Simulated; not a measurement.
# Calculated records

```
! title: ScC3 (built on the sites of a database entry of AlC3): from the cell to its phonons
! method: DFT LDA, scalar-relativistic, plane waves, norm-conserving pseudopotentials
! program: unnamed code
! settings of one run: cutoff 1115.67 eV, 16×16×16 k-mesh, 4×4×4 q-mesh, Methfessel-Paxton occupations, smearing width 0.2 eV
! cost: 5 runs, 26 min in all on 8 threads of Arm Neoverse V2, shared host (the runs of this entry)
! notes: The structure was built from a prototype and need not be the compound’s stable phase. The program’s warnings: eigensolver not converged and vibrations at or below zero. With no gap, or one that is small against the smearing, the frequencies hang on the k mesh and the smearing, most of all near Kohn anomalies. The phonon runs are without spin polarisation, although the cell has an odd electron count. A phonon run warned that its eigensolver left some bands unconverged in a pass. The starting cell was built on a prototype and not taken from a measurement, so the phase need not exist. These are harmonic frequencies at zero temperature: [rest of the remark cut]
! space group after relaxation (within 0.01 Å): Pm-3m
! volume per atom: 8.61 Å³
! electronic character: no gap on this mesh
! highest optical mode at the zone centre (no LO-TO term): 512 cm⁻¹
! lowest optical zone-centre mode: -562 cm⁻¹
! lowest mode on the q mesh (acoustic modes at Γ apart): -760 cm⁻¹
! highest frequency on the path or at a solved wavevector: 526 cm⁻¹
! imaginary modes on the 4×4×4 q mesh: yes
CELL_PARAMETERS angstrom
3.25377 0.00000 0.00000
0.00000 3.25377 0.00000
0.00000 0.00000 3.25377
ATOMIC_POSITIONS crystal
Sc 0.00000 0.00000 0.00000
C 0.00000 0.50000 0.50000
C 0.50000 0.00000 0.50000
C 0.50000 0.50000 0.00000
```

[Logs are printed without paths, hosts, clocks, repeated set-up lines and the standing remarks that a program may print on its own settings, such as how far it seeks lower states.]

[Hosts, paths, dates, database ids (printed as entryN), source tags and the programs' standing remarks are cut or masked in the printed files.]
